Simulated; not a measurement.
# Photoemission of a BP sheet with a substitutional Ni in every 14 sites, part 3 of 3

What would XPS and angle-resolved spectra of a BP sheet with a substitutional Ni in every 14 sites look like?

DFT, PBE, plane-wave PAW, default files, scalar-relativistic (the session's first sound run).

So far, work function, upper face (eV): step 3 (relaxation) 4.98; step 4 (bands, DOS and potential) 4.97.

In doubt: the core-hole state may not be the lowest (step 5), which bears on core levels.

## 5. Core levels by total-energy differences

XPS shifts tell sites apart. Each chosen atom gets a core hole in a self-consistent pass of its own.

input.yaml

```yaml
crystal:
  lattice:
    - [8.025, 2.7799415461, 0.0]
    - [-6.42, 5.5598830923, 0.0]
    - [0.0, 0.0, 14.6267906313]
  atoms:
    - { symbol: Ni_h, position: [0.4760739666, 0.0955226049, 0.5565820322], spin: 1.0 }
    - { symbol: P, position: [0.380004581, 0.4732197103, 0.4677174775] }
    - { symbol: P, position: [0.0985459636, 0.6223374892, 0.4665679946] }
    - { symbol: B, position: [0.336099652, 0.665249268, 0.4730014498] }
    - { symbol: P, position: [0.6777218279, 0.3488210979, 0.5058494657], spin: 0.3 }
    - { symbol: B, position: [0.0462919025, 0.8111629971, 0.4726956525] }
    - { symbol: B_h, position: [0.7606900316, 0.9511464707, 0.4724745639] }
    - { symbol: P, position: [0.2228757523, 0.0437837893, 0.5056782474], spin: 0.3 }
    - { symbol: P_h, position: [0.809104192, 0.7622968011, 0.4551281567] }
    - { symbol: B_h, position: [0.6209503878, 0.5251741587, 0.4729548623] }
    - { symbol: B, position: [0.1853540128, 0.2357164576, 0.4740972557] }
    - { symbol: B, position: [0.906817331, 0.3867436802, 0.4737060709] }
    - { symbol: P, position: [0.9497672272, 0.1920414383, 0.4672509651] }
    - { symbol: P_h, position: [0.5273319028, 0.8953193618, 0.5034553909], spin: 0.3 }
magnetization:
  spin_polarized: true
kpoints:
  mp_grid: { grid: [6, 6, 1] }
scf:
  occupations: { method: fermi_dirac, width: 0.03 }
  n_extra_bands: 12
hamiltonian:
  xc: pbe
  pseudopotentials: { kind: paw }
output:
  forces: true
  write_potential: true
  volumetric_format: []
  core_levels:
    shells: { Ni_h: "2p", B_h: "1s", P_h: "2p" }
    counted_from: fermi_level
efield:
  axis: 3
  dipole_correction: true
```

Command:

```console
dft run input.yaml --threads 4 --pin off --max-ram 12288MiB --backend cpu --events-out ev --progress --plain --runs-dir out
```

The job ended after 8.2 min (4 threads of Arm Neoverse V2, shared host; peak memory 2.4 GiB).

Numbers from this step:

```yaml
smearing_term_ts: 0.008122 eV
```

Each level is the free energy with the hole less that without it. The electron goes to the Fermi level, so the difference is a binding energy from E_F. The hole's nearest image is 8.5 Å away.

| atom | region | shell | level (eV) | shift (eV) | potential at nucleus, shift (V) | j lines (eV) | doubts |
| --- | --- | --- | --- | --- | --- | --- | --- |
| Ni1 | centre | 2p | 855.65 | - | +0.00 | 867.06 / 849.95 | stability check not made |
| B7 | next shell | 1s | 187.12 | -0.01 | -0.00 | - | stability check not made |
| P9 | far | 2p | 128.77 | +0.52 | +0.09 | 129.36 / 128.48 | stability check not made |
| B10 | next shell | 1s | 187.13 | +0.00 | +0.00 | - | stability check not made |
| P14 | centre | 2p | 128.26 | +0.00 | +0.00 | 128.84 / 127.97 | stability check not made |

Levels of p, d and f shells are means over their two j lines, weighted by degeneracy; the splitting comes from the atom's own solve. Shifts count from the last listed atom of each element. A higher potential at the nucleus binds core electrons more tightly, so that column is a rough initial-state shift.

The B 1s lines of the listed atoms alone (other atoms of the cell aren't counted), as Gaussians 0.8 eV wide, no depth weighting. Intensity against B 1s level; read off at these points:

B 1s level (eV), intensity (%) and a bar:
```
   185.70          0 
   185.80          0 
   185.90          0 
   186.00          0 
   186.10          1 
   186.20          3 #
   186.30          5 ##
   186.40         10 ###
   186.50         19 ######
   186.60         31 #########
   186.70         46 ##############
   186.80         64 ###################
   186.90         81 ########################
   187.00         94 ############################
   187.10        100 ##############################
   187.13        100 ##############################
   187.20         97 #############################
   187.30         87 ##########################
   187.40         72 ######################
   187.50         54 ################
   187.60         37 ###########
   187.70         24 #######
   187.80         14 ####
   187.90          7 ##
   188.00          4 #
   188.10          2 
   188.20          1 
   188.30          0 
   188.40          0 
   188.50          0 
   188.60          0
```

The P 2p lines of the listed atoms alone (other atoms of the cell aren't counted), as Gaussians 0.8 eV wide, no depth weighting. Table of intensity by P 2p level; read off at these points:

| P 2p level (eV) | intensity (%) |
| --- | --- |
| 126.6 | 0.0188 |
| 126.8 | 0.169 |
| 127.0 | 1.07 |
| 127.2 | 4.84 |
| 127.4 | 15.6 |
| 127.6 | 36.2 |
| 127.8 | 62.4 |
| 128.0 | 84.3 |
| 128.2 | 96.5 |
| 128.4 | 100.0 |
| 128.6 | 94.6 |
| 128.8 | 80.8 |
| 129.0 | 64.6 |
| 129.2 | 51.4 |
| 129.4 | 39.6 |
| 129.6 | 26.3 |
| 129.8 | 13.6 |
| 130.0 | 5.14 |
| 130.2 | 1.40 |
| 130.4 | 0.272 |
| 130.6 | 0.0373 |
| 130.8 | 0.00363 |

The cell carries a net spin moment of 1.00 μB and an absolute one of 1.27 μB.

## 6. With RPBE

This step: DFT, RPBE, plane-wave PAW, default files, scalar-relativistic.

The run is repeated with RPBE on the same cell, to see how much the levels hang on the functional.

input.yaml

```yaml
crystal:
  lattice:
    - [8.025, 2.7799415461, 0.0]
    - [-6.42, 5.5598830923, 0.0]
    - [0.0, 0.0, 14.6267906313]
  atoms:
    - { symbol: Ni, position: [0.4760739666, 0.0955226049, 0.5565820322], spin: 1.0 }
    - { symbol: P, position: [0.380004581, 0.4732197103, 0.4677174775] }
    - { symbol: P, position: [0.0985459636, 0.6223374892, 0.4665679946] }
    - { symbol: B, position: [0.336099652, 0.665249268, 0.4730014498] }
    - { symbol: P, position: [0.6777218279, 0.3488210979, 0.5058494657], spin: 0.3 }
    - { symbol: B, position: [0.0462919025, 0.8111629971, 0.4726956525] }
    - { symbol: B, position: [0.7606900316, 0.9511464707, 0.4724745639] }
    - { symbol: P, position: [0.2228757523, 0.0437837893, 0.5056782474], spin: 0.3 }
    - { symbol: P, position: [0.809104192, 0.7622968011, 0.4551281567] }
    - { symbol: B, position: [0.6209503878, 0.5251741587, 0.4729548623] }
    - { symbol: B, position: [0.1853540128, 0.2357164576, 0.4740972557] }
    - { symbol: B, position: [0.906817331, 0.3867436802, 0.4737060709] }
    - { symbol: P, position: [0.9497672272, 0.1920414383, 0.4672509651] }
    - { symbol: P, position: [0.5273319028, 0.8953193618, 0.5034553909], spin: 0.3 }
magnetization:
  spin_polarized: true
kpoints:
  mp_grid: { grid: [6, 6, 1] }
scf:
  occupations: { method: fermi_dirac, width: 0.03 }
  n_extra_bands: 18
hamiltonian:
  xc: rpbe
  pseudopotentials: { kind: paw }
output:
  forces: true
  write_potential: true
  volumetric_format: []
  eigenstates:
    kpoints:
      - [0.33333333, 0.33333333, 0.0]
      - [0.25, 0.3125, 0.0]
      - [0.16666667, 0.29166667, 0.0]
      - [0.08333333, 0.27083333, 0.0]
      - [0.0, 0.25, 0.0]
      - [-0.08333333, 0.22916667, 0.0]
      # [... 30 more points ...]
      - [0.375, 0.125, 0.0]
      - [0.35416667, 0.22916667, 0.0]
    e_range: [-10.0, 5.0]
    unfold: { supercell_matrix: [[3, 1, 0], [-1, 2, 0], [0, 0, 1]] }
efield:
  axis: 3
  dipole_correction: true
```

Run time: 3.9 min. Hardware: 4 threads; peak memory 3.1 GiB.

This step gave:

* free energy: -12098.2634 eV
* energy at zero smearing: -12098.2593 eV
* smearing term TS: 0.008045 eV
* Fermi energy: -2.283 eV
* magnetization: 1.000 μB
* absolute magnetization: 1.322 μB
* work function, upper face: 4.866 eV
* work function, lower face: 5.035 eV

A(k,E), total, spin up over k along the path and E. Zero: Fermi level.

Ten even steps from '0' (0.00 eV⁻¹) to '9' (1.53 eV⁻¹), each cell a mean:
```
110112422698779956876433431011
000024101123442100154354200000
000231100011211111103310000000
113310011100000111111344432111
553000000000000000000012123555
210000000000000000000000000012
443221112234554321112223333344
444211111222232221111223334444
123432121233443221113444443211
111233222332223322234322222111
222346545677777765565332322222
222112599743224679975433222222
111123657765556784334567642111
111145343123443224211111143101
002642221000000002410000013410
665113310000000000120000001366
321132100000000001132000000123
012431000000000000014210001100
333200000000000000001431111233
321000000000000000000045555333
000000000000000000000000000000
000000000000000000000000000000
```
Columns: k along the path (Å⁻¹) from 0 to 3.09; rows upwards: E (eV) from -9.7 to 4.17.

Peaks of A(k,E) at the labelled points: for each region the eleven nearest the zero at most, each over 6 % of that point's highest, less those above the energy where the solved bands run out; weight and spread sum the levels within three half widths or 0.3 eV, so near peaks share levels. Peaks of the spectral function:

| point | weight on | E (eV) | A (1/eV) | weight near the peak | rms spread of levels (eV) |
| --- | --- | --- | --- | --- | --- |
| K | total | -2.88 | 0.794 | 0.477 | 0.17 |
| K | total | -2.62 | 0.869 | 0.327 | 0.122 |
| K | total | -2.16 | 0.945 | 0.465 | 0.142 |
| K | total | -1.88 | 1.004 | 0.554 | 0.173 |
| K | total | -1.18 | 0.777 | 0.247 | 0.086 |
| K | total | -0.54 | 1.94 | 0.521 | 0.041 |
| K | total | -0.24 | 2.384 | 0.9 | 0.149 |
| K | total | 0.32 | 2.48 | 0.853 | 0.085 |
| K | total | 0.48 | 1.649 | 0.853 | 0.085 |
| K | total | 1.16 | 4.482 | 1.336 | 0.036 |
| K | total | 2.08 | 0.647 | 0.187 | 0.048 |
| Γ | total | -2.72 | 2.943 | 1.378 | 0.109 |
| Γ | total | -2.52 | 3.208 | 1.378 | 0.109 |
| Γ | total | -2.14 | 2.634 | 0.749 | 0.088 |
| Γ | total | -1.64 | 1.157 | 0.275 | 0.075 |
| Γ | total | -1.26 | 2.638 | 1.025 | 0.065 |
| Γ | total | -1.14 | 2.848 | 1.025 | 0.065 |
| Γ | total | -0.38 | 1.542 | 0.421 | 0.041 |
| Γ | total | -0.04 | 2.724 | 0.654 | 0.012 |
| Γ | total | 0.4 | 2.095 | 0.499 | 0.008 |
| Γ | total | 2.66 | 0.895 | 0.485 | 0.137 |
| Γ | total | 2.92 | 1.344 | 0.461 | 0.129 |
| M | total | -1.86 | 0.891 | 0.437 | 0.182 |
| M | total | -1.78 | 0.867 | 0.549 | 0.151 |
| M | total | -1.5 | 1.481 | 0.67 | 0.133 |
| M | total | -1.38 | 1.466 | 0.582 | 0.094 |
| M | total | -1.02 | 1.859 | 0.945 | 0.099 |
| M | total | -0.82 | 2.68 | 1.018 | 0.121 |
| M | total | -0.4 | 1.087 | 0.325 | 0.095 |
| M | total | -0.08 | 1.332 | 0.522 | 0.188 |
| M | total | 0.28 | 1.445 | 0.509 | 0.104 |
| M | total | 0.46 | 0.753 | 0.509 | 0.104 |
| M | total | 1.76 | 2.35 | 0.739 | 0.046 |

From the Fermi level. Planar mean, electrostatic potential against z:

| z (Å) | planar mean, electrostatic potential (eV) |
| --- | --- |
| 0.0 | 4.94 |
| 0.5 | 5.00 |
| 1.0 | 5.04 |
| 1.5 | 5.04 |
| 2.0 | 5.04 |
| 2.5 | 5.04 |
| 3.0 | 5.03 |
| 3.5 | 5.03 |
| 4.0 | 5.02 |
| 4.5 | 4.98 |
| 5.0 | 4.80 |
| 5.5 | 4.03 |
| 6.0 | 0.801 |
| 6.5 | -9.24 |
| 7.0 | -16.5 |
| 7.5 | -9.07 |
| 8.0 | -1.79 |
| 8.5 | 2.18 |
| 9.0 | 4.19 |
| 9.5 | 4.70 |
| 10.0 | 4.82 |
| 10.5 | 4.85 |
| 11.0 | 4.86 |
| 11.5 | 4.86 |
| 12.0 | 4.87 |
| 12.5 | 4.87 |
| 13.0 | 4.87 |
| 13.5 | 4.87 |
| 14.0 | 4.87 |

Levels are drawn here with a half width of 0.08 eV, so heights of A(k,E) don't compare between steps with other widths.

Side by side:

| quantity | this run | base run | difference |
| --- | --- | --- | --- |
| work function, upper face (eV) | 4.8657 | 4.9687 | -0.103 |
| work function, lower face (eV) | 5.0353 | 5.1157 | -0.0804 |

One result that differs is the work function, upper face, 4.87 eV against 4.97 eV.

The cell carries a net spin moment of 1.00 μB and an absolute one of 1.32 μB.

## 7. Constant-energy maps

This step: DFT, PBE, plane-wave PAW, default files, scalar-relativistic.

Analysers record intensity over the zone at fixed energy, so the same weights are taken on a square grid of wave vectors.

input.yaml, as its differences from that of step 6:

```diff
@@ -28,3 +28,3 @@
 hamiltonian:
-  xc: rpbe
+  xc: pbe
   pseudopotentials: { kind: paw }
@@ -36,12 +36,12 @@
     kpoints:
-      - [0.33333333, 0.33333333, 0.0]
-      - [0.25, 0.3125, 0.0]
-      - [0.16666667, 0.29166667, 0.0]
-      - [0.08333333, 0.27083333, 0.0]
-      - [0.0, 0.25, 0.0]
-      - [-0.08333333, 0.22916667, 0.0]
-      # [... 30 more points ...]
-      - [0.375, 0.125, 0.0]
-      - [0.35416667, 0.22916667, 0.0]
-    e_range: [-10.0, 5.0]
+      - [-0.4092435, 0.1917854, 0.0]
+      - [-0.1855707, 0.0128473, 0.0]
+      - [0.0381023, -0.1660911, 0.0]
+      - [0.261775, -0.3450294, 0.0]
+      - [0.485448, 0.4760322, 0.0]
+      - [-0.2908792, 0.2970941, 0.0]
+      # [... 137 more points ...]
+      - [-0.223673, 0.1789384, 0.0]
+      - [0.0, 0.0, 0.0]
+    e_range: [-3.0, 1.5]
     unfold: { supercell_matrix: [[3, 1, 0], [-1, 2, 0], [0, 0, 1]] }
```

It took 10 min on 4 threads; peak memory 7.2 GiB.

Numbers from this step:

```
free energy               : -12063.1187 eV
energy at zero smearing   : -12063.1147 eV
smearing term TS          : 0.008121 eV
Fermi energy              : -2.372 eV
magnetization             : 0.9998 μB
absolute magnetization    : 1.274 μB
work function, upper face : 4.969 eV
work function, lower face : 5.116 eV
```

A(k, E = +0.00 eV), total over kx and ky. Zero: Fermi level; centre [0, 0, 0]; axes [1, 0, 0], [0, 1, 0].

Ten even steps from '_' (0.35 eV⁻¹) to '@' (1.63 eV⁻¹):
```
______::::..____..::::..::..::..__
______::====::..--::::--==::::..__
__..::::----::::--::::====::______
__::::..--..::::..____..::::______
____::::____::..______::::::::....
____--::______________::..::--::::
__......______........____..::::::
::--::::..__..::++--..______::--::
==--....____..++@@++..____....--==
::--::______..--++::..__..::::--::
::::::..____........______......__
::::--::..::______________::--____
....::::::::______..::____::::____
______::::..____..::::..--..::::__
______::====::::--::::----::::..__
__..::::==--::::--..::====::______
__..::..::..::::..____..::::______
```
Columns: kx (Å⁻¹) from -1.40 to 1.40; rows upwards: ky (Å⁻¹) from -1.40 to 1.40.

A(k, E = -0.50 eV), total over kx and ky. Zero: Fermi level; centre [0, 0, 0]; axes [1, 0, 0], [0, 1, 0].

Ten even steps from '0' (0.37 eV⁻¹) to '9' (1.59 eV⁻¹):
```
00497321112496300
00197887446886200
00268874478779100
00369422122479300
00355100000135400
04431000100013431
28520010210003753
99510013432101898
77610015451001677
89810123431001599
35730001201002582
13431000100013440
00453100000155300
00397422122496300
00197787447886200
00268864478879100
00369421112379400
```
Columns: kx (Å⁻¹) from -1.40 to 1.40; rows upwards: ky (Å⁻¹) from -1.40 to 1.40.

Levels are drawn here with a half width of 0.15 eV, so heights of A(k,E) don't compare between steps with other widths.

In the map at +0.00 eV the intensity peaks 0.00 Å⁻¹ from the map's centre (the map runs past the first zone), and 65 % of the points pass 30 % of that peak; the grid step of 0.18 Å⁻¹ is coarse against sharp contours.

## 8. Outcome

```json
{
 "work function": "4.97 eV (other face 5.12 eV)",
 "Ni 3d centre of the filled part above −10 eV, from the plotted curve, centre": "-2.24 eV",
 "B core shifts among the listed atoms, from the last listed one": "-0.01 to +0.00 eV",
 "P core shifts among the listed atoms, from the last listed one": "+0.00 to +0.52 eV"
}
```

In words: The Fermi level of a BP sheet with a substitutional Ni in every 14 sites lies 4.97 eV (other face 5.12 eV) below the vacuum. Core shifts: B -0.01 to +0.00 eV; P +0.00 to +0.52 eV. Among the sites run, the most bound P 2p level is that of P9 (far), bonded to 3 B; the least bound, 0.52 eV shallower, that of P14 (centre), bonded to 2 B and 1 Ni. At 21.2 eV the valence spectrum has its highest listed peaks within 10.8 eV at 1.3 eV (B 2p), 3.4 eV (B 2p), 7.5 eV (mixed, B 2s leading) and 10.6 eV (B 2p). At 1486.7 eV the valence spectrum has its highest listed peaks within 13 eV at 2.1 eV (Ni 3d), 6.3 eV (mixed, P 3s leading), 7.2 eV (mixed, P 3s leading) and 10.8 eV (P 3s). The shell named is the one with most of the intensity, cross sections included, not always the one with most states there. In the main run, from 1486.7 eV towards hard X-rays the P 3s share grows by 33 points, as its cross section falls more slowly with photon energy than those of the shells it gains on. With RPBE, the work function moves from 4.97 to 4.87 eV. The state is magnetic, reached from one typed start; no other magnetic start was tried.

[Logs are printed without paths, hosts, clocks, repeated set-up lines and the standing remarks that a program may print on its own settings, such as how far it seeks lower states.]

[Hosts, paths, dates, database ids (printed as entryN), source tags and the programs' standing remarks are cut or masked in the printed files.]

[Maps of the electrostatic potential energy from the program leave out the sawtooth potential of an applied field or a dipole correction, so their vacuum need not be flat; work functions include it.]
